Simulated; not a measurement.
# What BaZrSe3 (model cell, started as cubic perovskite with Zr in the octahedra) distorts into

Which phase does BaZrSe3 (model cell, started as cubic perovskite with Zr in the octahedra) fall into along its unstable mode, and how much energy does it gain?

Calculated with an electronic-structure code; DFT PBEsol, scalar-relativistic, plane waves, PAW; PAW set soft_1.

Most raw output is cut from this account.

The structure was built from a prototype and need not be the compound's stable phase.

## (1) The structure

It takes space group Pm-3m (No. 221, cubic). Conventional cell: a = 5.199 Å, b = 5.199 Å, c = 5.199 Å, α = 90.00°, β = 90.00°, γ = 90.00°. Nearest to Ba lie 12 Se at 3.68 Å. Nearest to Zr lie 6 Se at 2.60 Å. Se has 2 Zr at 2.60 Å and 4 Ba at 3.68 Å nearest. Farther neighbours and most contacts between anions are not listed.

## (2) The dispersion

The cell comes from relaxations at this level that are not shown. Stability and thermal properties need the whole zone. Linear response on a 2×2×2 q mesh gives force constants as far as a supercell of that size would.

input.yaml reads:

```yaml
crystal:
  lattice:
    - [5.1993505583, 0.0, 0.0]
    - [0.0, 5.1993505583, 0.0]
    - [0.0, 0.0, 5.1993505583]
  atoms:
    - { symbol: Ba, position: [0.0, 0.0, 0.0] }
    - { symbol: Zr, position: [0.5, 0.5, 0.5] }
    - { symbol: Se, position: [0.5, 0.5, 0.0] }
    - { symbol: Se, position: [0.5, 0.0, 0.5] }
    - { symbol: Se, position: [0.0, 0.5, 0.5] }
kpoints:
  mp_grid: { grid: [8, 8, 8] }
hamiltonian:
  xc: pbesol
  pseudopotentials: { kind: paw, paw: { folder: soft_1 }, xc_functional: pbe }
scf:
  occupations: { method: methfessel_paxton, width: 0.2 }
output:
  eigenvalues: true
phonons:
  method: dfpt
  qmesh: [2, 2, 2]
  temperatures: { t_max: 1000, t_step: 50 }
  qpath:
    path:
      - [[0.0, 0.0, 0.0], [0.0, 0.5, 0.0], [0.5, 0.5, 0.0], [0.0, 0.0, 0.0], [0.5, 0.5, 0.5], [0.0, 0.5, 0.0]]
      - [[0.5, 0.5, 0.5], [0.5, 0.5, 0.0]]
    npoints: 10
```

On the command line:

```bash
> dft run input.yaml --threads 4 --pin off --max-ram 16384MiB --backend cpu --events-out ev --progress --plain --runs-dir out
```

Elapsed: 8.2 min, on 4 threads of Arm Neoverse V2, shared host; peak memory 2.2 GiB; 32 min of CPU time.

This step gave:

```yaml
volume_per_atom: 28.11 Å³
gap_on_the_k_mesh: 0 eV
sum_rule_residual_before_enforcement: 4.83e-5 eV/Å²
lowest_frequency_on_the_path: -69.24 cm⁻¹
point_group: m-3m
highest_frequency_on_the_path_or_at_a_solved_wavevector: 291.1 cm⁻¹
highest_optical_mode_at_the_zone_centre_no_lo_to_term: 226.8 cm⁻¹
lowest_optical_zone_centre_mode: -37.47 cm⁻¹
lowest_mode_on_the_q_mesh_acoustic_modes_at_gamma_apart: -69.24 cm⁻¹
```

Frequencies (cm⁻¹) solved at each irreducible wavevector; negative means imaginary. Frequencies by wavevector, by row:

| q in reciprocal lattice units | star | mode 1 | mode 2 | mode 3 | mode 4 | mode 13 | mode 14 | mode 15 |
| --- | --- | --- | --- | --- | --- | --- | --- | --- |
| 0 0 0 | 1 | -37.5 | -37.5 | -37.5 | -10.2 | 226.8 | 226.8 | 226.8 |
| 0 0 -0.5 | 3 | -16.2 | -16.2 | 12.9 | 12.9 | 229.5 | 229.5 | 252.5 |
| 0 -0.5 -0.5 | 3 | -62 | 18.2 | 18.2 | 26.4 | 206.7 | 232.9 | 266.2 |
| -0.5 -0.5 -0.5 | 1 | -69.2 | -69.2 | -69.2 | 21.3 | 208.5 | 208.5 | 277 |

Interpolated from a 2×2×2 q mesh. Phonon branches along the path, in cm⁻¹:

| point | branch 1 | branch 2 | branch 3 | branch 4 | branch 12 | branch 13 | branch 14 | branch 15 |
| --- | --- | --- | --- | --- | --- | --- | --- | --- |
| Γ | -38 | -38 | -10 | -10 | 108 | 227 | 227 | 291 |
| halfway | -27 | -27 | 11 | 11 | 145 | 228 | 228 | 280 |
| X | -16 | -16 | 13 | 13 | 205 | 230 | 230 | 252 |
| halfway | -35 | 17 | 21 | 24 | 202 | 205 | 231 | 269 |
| M | -62 | 18 | 18 | 26 | 207 | 207 | 233 | 266 |
| halfway | -29 | 4 | 19 | 21 | 149 | 212 | 230 | 283 |
| Γ | -38 | -38 | -10 | -10 | 108 | 227 | 227 | 291 |
| halfway | -29 | -29 | -27 | 22 | 151 | 211 | 211 | 288 |
| R | -69 | -69 | -69 | 21 | 208 | 208 | 208 | 277 |
| halfway | -40 | -37 | -30 | 23 | 192 | 206 | 211 | 281 |
| X | -16 | -16 | 13 | 13 | 205 | 230 | 230 | 252 |
| jump to R | -69 | -69 | -69 | 21 | 208 | 208 | 208 | 277 |
| halfway | -66 | -42 | -42 | 24 | 200 | 207 | 207 | 279 |
| M | -62 | 18 | 18 | 26 | 207 | 207 | 233 | 266 |

Symmetry leaves 4 wavevectors to solve. The lowest mode among them, the acoustic zeros apart, lies at q = (-0.5, -0.5, -0.5) and is imaginary, 69.2i cm⁻¹, so the energy falls along it.

## (3) The mode frozen in, largest atomic shift 0 Å

The mode followed lies at q = (0, -0.5, -0.5) with frequency 62.0i cm⁻¹, one of the unstable modes though not the softest. At small amplitude the distorted cell has space group no. 127 by a symmetry search on the positions. The undistorted cell that holds it gives the zero of energy on the same k mesh.

System of this step: BaZrSe3 (model cell, started as cubic perovskite with Zr in the octahedra). Symmetry: Pm-3m, No. 221, cubic system. Conventional cell: a = 5.199 Å, b = 5.199 Å, c = 5.199 Å, α = 90.00°, β = 90.00°, γ = 90.00°. Ba has 12 Se at 3.68 Å nearest. Zr has 6 Se at 2.60 Å nearest. Nearest to Se lie 2 Zr at 2.60 Å and 4 Ba at 3.68 Å. Nearest to Se lie 2 Zr at 2.60 Å and 4 Ba at 3.68 Å. Farther neighbours and most contacts between anions are not listed.

input.yaml reads:

```yaml
crystal:
  lattice:
    - [-5.1993505583, 0.0, 0.0]
    - [0.0, -5.1993505583, -5.1993505583]
    - [0.0, -5.1993505583, 5.1993505583]
  atoms:
    - { symbol: Ba, position: [1.0, 1.0, 0.0] }
    - { symbol: Ba, position: [1.0, 0.5, 0.5] }
    - { symbol: Zr, position: [0.5, 0.0, 0.5] }
    - { symbol: Zr, position: [0.5, 0.5, 0.0] }
    - { symbol: Se, position: [0.5, 0.75, 0.75] }
    - { symbol: Se, position: [0.5, 0.25, 0.25] }
    - { symbol: Se, position: [0.5, 0.75, 0.25] }
    - { symbol: Se, position: [0.5, 0.25, 0.75] }
    - { symbol: Se, position: [1.0, 0.0, 0.5] }
    - { symbol: Se, position: [1.0, 0.5, 0.0] }
kpoints:
  mp_grid: { grid: [8, 6, 6] }
hamiltonian:
  xc: pbesol
  pseudopotentials: { kind: paw, paw: { folder: soft_1 }, xc_functional: pbe }
scf:
  occupations: { method: methfessel_paxton, width: 0.2 }
output:
  forces: true
  stress: true
  eigenvalues: true
```

Elapsed: 19 s, on 4 threads; peak memory 1.3 GiB.

Numbers from this step:

```
pressure                         : 0.007213 GPa
gap on the k-mesh                : 0.01223 eV
energy from the undistorted cell : 0 meV/atom
```

The run ends at a pressure of 0.01 GPa.

## (4) The mode frozen in, largest atomic shift 0.6 Å

The atoms are moved along the unstable eigenvector, the largest shift by 0.6 Å, with the cell fixed.

input.yaml, the sections that differ from step 3:

```yaml
crystal:
  lattice:
    - [-5.1993505583, 0.0, 0.0]
    - [0.0, -5.1993505583, -5.1993505583]
    - [0.0, -5.1993505583, 5.1993505583]
  atoms:
    - { symbol: Ba, position: [1.0, 1.0, 0.0] }
    - { symbol: Ba, position: [1.0, 0.5, 0.5] }
    - { symbol: Zr, position: [0.5, 0.0, 0.5] }
    - { symbol: Zr, position: [0.5, 0.5, 0.0] }
    - { symbol: Se, position: [0.5, 0.8076995139, 0.8076995139] }
    - { symbol: Se, position: [0.5, 0.1923004861, 0.1923004861] }
    - { symbol: Se, position: [0.5, 0.6923004861, 0.3076995139] }
    - { symbol: Se, position: [0.5, 0.3076995139, 0.6923004861] }
    - { symbol: Se, position: [1.0, 0.0, 0.5] }
    - { symbol: Se, position: [1.0, 0.5, 0.0] }
# kpoints, hamiltonian, scf, output: as in step 3
```

Elapsed: 18 s, on 4 threads; peak memory 1.3 GiB.

This step gave:

```yaml
pressure: -0.7982 GPa
gap_on_the_k_mesh: 0.1588 eV
energy_from_the_undistorted_cell: -31.90 meV/atom
```

The energy, extrapolated to zero smearing, is -31.90 meV/atom against the undistorted cell.

The run ends at a pressure of -0.80 GPa, with forces up to 0.067 eV/Å.

## (5) Energy along the mode, all amplitudes (two of the runs are shown above)

An imaginary frequency means negative curvature, so the energy should fall and then rise again as anharmonic terms take over.

Numbers from this step:

```yaml
depth_at_the_lowest_point_sampled: 31.90 meV/atom
largest_atomic_shift_at_that_point: 0.6 Å
```

Energy from the parent against largest atomic shift:

| largest atomic shift (Å) | energy from the parent (meV/atom) |
| --- | --- |
| 0.000 | 0 |
| 0.040 | -0.362 |
| 0.080 | -1.44 |
| 0.140 | -4.29 |
| 0.220 | -9.93 |
| 0.320 | -18.5 |
| 0.450 | -28.6 |
| 0.600 | -31.9 |

Displacement at unit largest shift by atom:

| atom | x (Å) | y (Å) | z (Å) | size |
| --- | --- | --- | --- | --- |
| Ba1 | 0.00 | 0.00 | 0.00 | 0.00 |
| Ba2 | 0.00 | 0.00 | 0.00 | 0.00 |
| Zr3 | 0.00 | 0.00 | 0.00 | 0.00 |
| Zr4 | 0.00 | 0.00 | 0.00 | 0.00 |
| Se5 | 0.00 | -1.00 | 0.00 | 1.00 |
| Se6 | 0.00 | 1.00 | 0.00 | 1.00 |
| Se7 | 0.00 | 0.00 | 1.00 | 1.00 |
| Se8 | 0.00 | 0.00 | -1.00 | 1.00 |
| Se9 | 0.00 | 0.00 | 0.00 | 0.00 |
| Se10 | 0.00 | 0.00 | 0.00 | 0.00 |

The lowest of the steps tried is the last one, at 0.6 Å, 31.9 meV/atom below the parent; the bottom of the well need not coincide with a step.

## (6) Relaxing from the distorted cell

Starting from the lowest point found, all atoms and the cell are let go, so that strain and other modes of the same symmetry can join in.

input.yaml: that of step 4 with these lines changed.

```diff
@@ -27 +27,6 @@
   eigenvalues: true
+relax:
+  adjacent_minimum: "off"
+  f_tol: 0.002
+  max_steps: 120
+  cell: { stress_tol: 0.03 }
```

It took 1.9 min on 4 threads; peak memory 1.3 GiB.

Step by step:

| step | energy less that of the first step (eV) | largest force component (eV/Å) | pressure (GPa) | volume (Å³) |
| --- | --- | --- | --- | --- |
| 1 | 0.0000 | 0.0674 | -0.80 | 281.11 |
| 2 | -0.1201 | 0.1076 | 0.36 | 274.48 |
| 3 | -0.1382 | 0.0281 | -0.16 | 275.50 |
| 4 | -0.1393 | 0.0187 | 0.14 | 273.72 |
| 5 | -0.1400 | 0.0005 | 0.00 | 274.49 |
| 6* | -0.1395 | 0.0007 | 0.00 | 274.49 |

Relaxation steps marked * repeat the geometry before them on a plane-wave basis chosen anew for their cell, so energy and pressure can jump there.

The run keeps the 16 symmetry operations that it works with, so distortions that break them were not tested.

| cell as run | before | after | change |
| --- | --- | --- | --- |
| a (Å) | 5.199 | 5.364 | +3.2 % |
| b (Å) | 7.353 | 7.153 | -2.7 % |
| c (Å) | 7.353 | 7.153 | -2.7 % |
| volume (Å³/atom) | 28.11 | 27.45 | -2.4 % |

The atoms that moved most (Å, as changes of fractional coordinates times the final cell):

| atom | dx | dy | dz | length |
| --- | --- | --- | --- | --- |
| Se7 | 0.000 | 0.000 | 0.097 | 0.097 |
| Se8 | 0.000 | 0.000 | -0.097 | 0.097 |
| Se6 | 0.000 | 0.097 | 0.000 | 0.097 |
| Se5 | 0.000 | -0.097 | 0.000 | 0.097 |

This step gave:

```
pressure          : -9.25e-4 GPa
volume per atom   : 27.45 Å³
gap on the k-mesh : 0.2250 eV
```

The distorted start has space group P4/mbm; the relaxation ends in P4/mbm.

## (7) The new phase in its own primitive cell

The relaxed structure is symmetrised, reduced to its primitive cell and relaxed tightly, as its phonons need.

input.yaml, the sections that differ from step 6:

```yaml
crystal:
  lattice:
    - [7.1532706566, 0.0, 0.0]
    - [0.0, 7.1532706566, 0.0]
    - [0.0, 0.0, 5.3642947209]
  atoms:
    - { symbol: Ba, position: [0.0, 0.5, 0.0] }
    - { symbol: Ba, position: [0.5, 0.0, 0.0] }
    - { symbol: Zr, position: [0.0, 0.0, 0.5] }
    - { symbol: Zr, position: [0.5, 0.5, 0.5] }
    - { symbol: Se, position: [0.8172593011, 0.3172593011, 0.5] }
    - { symbol: Se, position: [0.1827406989, 0.6827406989, 0.5] }
    - { symbol: Se, position: [0.6827406989, 0.8172593011, 0.5] }
    - { symbol: Se, position: [0.3172593011, 0.1827406989, 0.5] }
    - { symbol: Se, position: [0.0, 0.0, 0.0] }
    - { symbol: Se, position: [0.5, 0.5, 0.0] }
kpoints:
  mp_grid: { grid: [4, 4, 6] }
relax:
  adjacent_minimum: "off"
  f_tol: 0.001
  max_steps: 60
  cell: { stress_tol: 0.01 }
# hamiltonian, scf, output: as in step 6
```

Wall time 38 s (4 threads); peak memory 1.1 GiB.

Little changed from the start: no atom moved by 0.005 Å and no cell edge by 0.1 %.

Numbers from this step:

| Property | Result |
| --- | --- |
| pressure | -0.002115 GPa |
| volume per atom | 27.46 Å³ |
| gap on the k-mesh | 0.2202 eV |
| direct gap on mesh | 0.2202 eV |

The largest force component left is 0.38 meV/Å and the pressure is -0.002 GPa, within the tolerances set. The cell now holds 27.46 Å³/atom.

## (8) Modes of the new phase, k-mesh 4×4×6

A relaxed structure may still be a saddle point, so its zone-centre modes are computed. No field response is asked.

input.yaml, the sections that differ from step 7:

```yaml
crystal:
  lattice:
    - [7.1555229051, 0.0, 0.0]
    - [0.0, 7.1555229051, 0.0]
    - [0.0, 0.0, 5.3631638424]
  atoms:
    - { symbol: Ba, position: [0.0, 0.5, 0.0] }
    - { symbol: Ba, position: [0.5, 0.0, 0.0] }
    - { symbol: Zr, position: [0.0, 0.0, 0.5] }
    - { symbol: Zr, position: [0.5, 0.5, 0.5] }
    - { symbol: Se, position: [0.8172401631, 0.3172401631, 0.5] }
    - { symbol: Se, position: [0.1827598369, 0.6827598369, 0.5] }
    - { symbol: Se, position: [0.6827598369, 0.8172401631, 0.5] }
    - { symbol: Se, position: [0.3172401631, 0.1827598369, 0.5] }
    - { symbol: Se, position: [0.0, 0.0, 0.0] }
    - { symbol: Se, position: [0.5, 0.5, 0.0] }
output:
  eigenvalues: true
phonons:
  method: dfpt
# kpoints, hamiltonian, scf: as in step 7
# relax: removed
```

It took 4.6 min on 4 threads; peak memory 3.2 GiB; 18 min of CPU time.

Numbers from this step:

| Quantity | Value |
| --- | --- |
| sum-rule residual before enforcement | 8.36e-5 eV/Å² |
| point group | 4/mmm |
| highest optical mode at the zone centre (no LO-TO term) | 246.5 cm⁻¹ |
| lowest optical zone-centre mode | -60.45 cm⁻¹ |

Patterns of degenerate modes are one choice out of their space. Modes at Γ, with each element's share of the kinetic energy (negative means imaginary):

| mode | frequency (cm⁻¹) | symmetry | Ba % | Zr % | Se % |
| --- | --- | --- | --- | --- | --- |
| 1 | -60.5 | A2u | 6 | 73 | 21 |
| 2 | -36.9 | B1u | 40 | 0 | 60 |
| 3 | -24.2 | A1u | 0 | 90 | 10 |
| 4 | 0.0 | acoustic | 30 | 20 | 51 |
| 5 | 0.0 | acoustic | 29 | 20 | 51 |
| 6 | 0.0 | acoustic | 30 | 20 | 51 |
| 7 | 6.7 | Eu | 80 | 3 | 17 |
| 8 | 6.7 | Eu | 80 | 3 | 17 |
| 9 | 46.1 | Eu | 20 | 35 | 45 |
| 10 | 46.1 | Eu | 20 | 35 | 45 |
| 11 | 51.6 | Eu | 3 | 29 | 68 |
| 12 | 51.6 | Eu | 3 | 29 | 68 |
| 13 | 65.0 | Eu | 41 | 1 | 58 |
| 14 | 65.0 | Eu | 41 | 1 | 58 |
| 15 | 91.4 | Eu | 25 | 1 | 75 |
| 16 | 91.4 | Eu | 25 | 1 | 75 |
| 17 | 94.1 | A1g | 0 | 0 | 100 |
| 18 | 104.7 | A2u | 64 | 0 | 36 |
| 19 | 111.7 | Eg | 0 | 0 | 100 |
| 20 | 111.7 | Eg | 0 | 0 | 100 |
| 21 | 114.4 | B1u | 60 | 0 | 40 |
| 22 | 123.8 | B2g | 0 | 0 | 100 |
| 23 | 177.8 | A1u | 0 | 10 | 90 |
| 24 | 182.8 | A2u | 0 | 7 | 93 |
| 25 | 192.3 | Eu | 0 | 16 | 84 |
| 26 | 192.3 | Eu | 0 | 16 | 84 |
| 27 | 198.3 | B1g | 0 | 0 | 100 |
| 28 | 206.1 | Eu | 1 | 94 | 4 |
| 29 | 206.1 | Eu | 1 | 94 | 4 |
| 30 | 246.5 | A2g | 0 | 0 | 100 |

Displacements in mode 1 (-60.5 cm⁻¹), the largest set to 1:
```
Ba1  0.00  0.00 -0.23
Ba2  0.00  0.00 -0.23
Zr3  0.00  0.00  1.00
Zr4  0.00  0.00  1.00
Se5  0.00  0.00 -0.40
Se6  0.00  0.00 -0.40
Se7  0.00  0.00 -0.40
Se8  0.00  0.00 -0.40
Se9  0.00  0.00  0.05
Se10 0.00  0.00  0.05
```

Displacements in mode 16 (91.4 cm⁻¹), the largest set to 1:
```
Ba1  0.63  0.61  0.00
Ba2 -0.18 -0.07  0.00
Zr3  0.07  0.11  0.00
Zr4  0.10  0.09  0.00
Se5 -0.69 -0.72  0.00
Se6 -0.69 -0.72  0.00
Se7 -0.09 -0.22  0.00
Se8 -0.09 -0.22  0.00
Se9 -0.42  0.94  0.00
Se10 1.00 -0.24  0.00
```

Before it was imposed, the acoustic sum rule was missed by 8.4e-5 eV/Å². Small misses are needed for a sound result but don't prove that mesh and cutoff are converged. The lowest optical mode is imaginary, 60.5i cm⁻¹, so the energy falls along it.

## (9) The phases reached

The phases reached along the modes that were followed are set side by side.

Energies are those of the first relaxation, on the mesh of the frozen mode; space group, volume and gap are those of the last relaxation. Phases, by row:

| mode frozen in | space group | energy from parent (meV/atom) | volume (Å³/atom) | gap on mesh (eV) | lowest zone-centre optical mode (cm⁻¹) | largest shift (Å) |
| --- | --- | --- | --- | --- | --- | --- |
| parent | Pm-3m | 0 | 28.11 | 0 | – | – |
| q = (-0.5, -0.5, -0.5), 69i cm⁻¹ | I4/mcm | -56.46 | 27.37 | 0.529 | -38 | 0.692 |
| q = (-0.5, -0.5, -0.5), 69i cm⁻¹ | R-3c | -45.87 | 27.65 | 0.463 | -22.9 | 0.495 |
| q = (-0.5, -0.5, -0.5), 69i cm⁻¹ | Imma | -49.3 | 27.64 | 0.524 | -15.5 | 0.611 |
| q = (0, -0.5, -0.5), 62i cm⁻¹ | P4/mbm | -45.84 | 27.46 | 0.22 | -60.5 | 0.68 |

## (10) Results

```
unstable mode of the parent                                                      : q = (0, -0.5, -0.5), 62i cm⁻¹
depth at the lowest point sampled                                                : 31.9 meV/atom
largest atomic shift at that point                                               : 0.6 Å
space group reached (within 0.01 Å)                                              : P4/mbm
energy gained over the parent (first relaxation, on the mesh of the frozen mode) : 45.8 meV/atom
volume per atom, phase reached                                                   : 27.5 Å³
gap on the k-mesh, phase reached                                                 : 0.220 eV
lowest optical zone-centre mode, phase reached                                   : -60.5 cm⁻¹
highest optical mode at the zone centre (no LO-TO term), phase reached           : 246 cm⁻¹
```

**Reading.** Along this mode the structure falls into P4/mbm, 45.8 meV/atom below the parent. At the parent's cell the well is 31.90 meV/atom deep on the steps tried, with its lowest point at a shift of 0.6 Å. That is the last step tried, so the steps alone don't bracket the bottom of the well. Relaxing atoms and cell changes the gain by +13.93 meV/atom against the lowest step (energies at zero smearing). The new phase still has an imaginary mode at the zone centre of its cell, so it is a saddle point on the way to a lower structure. Of the 4 patterns followed to their end from this parent, this one ends 10.6 meV/atom above the lowest, I4/mcm. Each path keeps the symmetry of its pattern, so a lower phase may lie along a pattern not tried. With no gap, or one that is small against the smearing, the frequencies hang on the k mesh and the smearing, most of all near Kohn anomalies. A semilocal functional can close a gap that the real compound would have, so the metallic treatment may be an artefact of the level. Spin-orbit coupling is left out, which can matter for the heavy elements here. The PAW files were made for PBE and serve the other functionals too. The starting cell was built on a prototype and not taken from a measurement, so the phase need not exist.

[Logs are printed without paths, hosts, clocks, repeated set-up lines and the standing remarks that a program may print on its own settings, such as how far it seeks lower states.]

[Hosts, paths, dates, database ids (printed as entryN), source tags and the programs' standing remarks are cut or masked in the printed files.]
